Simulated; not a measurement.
System: Mo(110).

The structure is that after relaxation.

The cell holds 4 atoms: 4 Mo. Its edges and angles: a = 2.728 Å, b = 2.728 Å, c = 24.682 Å, α = 90.0°, β = 90.0°, γ = 70.5°. Vacuum lies along c.

```xyz
4
Lattice="2.2274 -1.5750 0.0000 2.2274 1.5750 0.0000 0.0000 0.0000 24.6822" Properties=species:S:1:pos:R:3
Mo    0.0000    0.0000    9.0000
Mo    2.2274    0.0000   11.2274
Mo    0.0000    0.0000   13.4770
Mo    2.2274    0.0000   15.6232
```

Computed with an electronic-structure code: plane-wave DFT, PBE, built-in PAW. Settings: cutoff 420 eV, 12×12×1 k-mesh, smearing width 0.1 eV, metal Mo, face 110, adsorbate C, site hollow, 4 layers, coverage 0, PAW set soft 2. Values taken over the cell's volume include its vacuum.

Running mean over 2.227 Å of the planar mean; the ramp of the sawtooth is left out.

Q: What does the calculation give for the electron's electrostatic potential energy less the Fermi level against z?

In the vacuum the potential turns flat, and its height over the Fermi level, 4.70 eV, is the work function of the face beside that plateau.

Table of electron's electrostatic potential energy less the Fermi level by z:

```csv
z (Å),electron's electrostatic potential energy less the Fermi level (eV)
3.5,4.70
4.0,4.69
4.5,4.69
5.0,4.68
5.5,4.65
6.0,4.55
6.5,4.23
7.0,3.21
7.5,-0.134
8.0,-5.98
8.5,-10.8
9.0,-12.4
9.5,-12.6
10.0,-12.7
10.5,-12.8
11.0,-12.9
11.5,-12.9
12.0,-12.7
12.5,-12.7
13.0,-12.8
13.5,-13.0
14.0,-13.4
14.5,-13.7
15.0,-13.3
15.5,-12.7
16.0,-11.5
16.5,-7.48
17.0,-1.49
17.5,2.59
18.0,3.99
18.5,4.41
19.0,4.54
19.5,4.58
20.0,4.59
20.5,4.60
21.0,4.60
21.5,4.60
```

Measured cost of this study's runs, whether or not they are used above (PBE, cutoff 420 eV), all on 4 threads of Arm Neoverse V1, shared host:

| run | formula | atoms | k-mesh | wall time |
| --- | --- | --- | --- | --- |
| relaxation of atoms | Mo | 4 | 12×12×1 | 25 s |
| relaxation of atoms | Mo36C | 37 | 4×4×1 | 43 min |
| relaxation of atoms and DOS | Mo16C | 17 | 6×6×1 | 6.9 min |
| relaxation of atoms and DOS | Mo8C | 18 | 6×6×1 | 12 min |
| relaxation of atoms | Mo4C | 5 | 12×12×1 | 52 s |

[Logs are printed without paths, hosts, clocks, repeated set-up lines and the standing remarks that a program may print on its own settings, such as how far it seeks lower states.]

[Hosts, paths, dates, database ids (printed as entryN), source tags and the programs' standing remarks are cut or masked in the printed files.]

[Maps of the electrostatic potential energy from the program leave out the sawtooth potential of an applied field or a dipole correction, so their vacuum need not be flat; planar profiles and work functions include it.]
